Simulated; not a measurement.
Some values are withheld and marked by numbers in brackets.

```
WS2 (1T sheet): Hubbard U and Hund's J by constrained RPA
1.0
     0.00000    2.26637    2.26637
     2.26637   -2.26637    0.00000
    17.09949   17.09949  -17.09949
W S
1 2
Direct
  0.00000 0.00000 0.31922
  0.33333 0.66667 0.37257
  0.66667 0.33333 0.26587
# method: DFT, PBE, plane waves, PAW (and 1 further level or step)
# program: unnamed code
# settings of one run: cutoff 420 eV, 9×9×1 k-mesh, smearing width 0.08 eV, default PAW, coordination {"W": "octahedral"}, magnetic state non-magnetic by constraint
# cost: 3 runs, 4.4 min in all on 8 threads of Arm Neoverse V2, shared host (the runs of this entry)
# notes: The program’s warnings: xc potential rough in thin density. The structure was relaxed with PBE. Limits: no spin-orbit coupling. The bands cross the Fermi level under this constraint, which need not be the crystal’s state: magnetic order, correlation or a lattice distortion may open a gap. Spin-orbit coupling, which is strong for atoms this heavy, is left out.
# W t2g + anion p: U 4.43 eV, U′ 3.65 eV, J 0.36 eV, bare V 12.4 eV
# W d + anion p: [1]
# method: constrained RPA on non-magnetic PBE, 6×6×1 mesh, static; search for lower states off
```

Q: Give the missing entries.

[1] W d + anion p (WS2 (1T sheet)): U 6.11 eV, U′ 5.38 eV, J 0.34 eV, bare V 12.1 eV. With the window W d + anion p U becomes 6.11 eV and the bare V 12.13 eV, so U/V goes from 0.36 to 0.50.

[Paths, hosts, dates, memory and timing lines, banners, echoed tables and standing remarks are left out of the program output.]

[Logs are printed without paths, hosts, clocks, repeated set-up lines and the standing remarks that a program may print on its own settings, such as how far it seeks lower states.]

[Runs of the session that timed out or met a known fault of the program may be left out.]

[Hosts, paths, dates, database ids (printed as entryN), source tags and the programs' standing remarks are cut or masked in the printed files.]
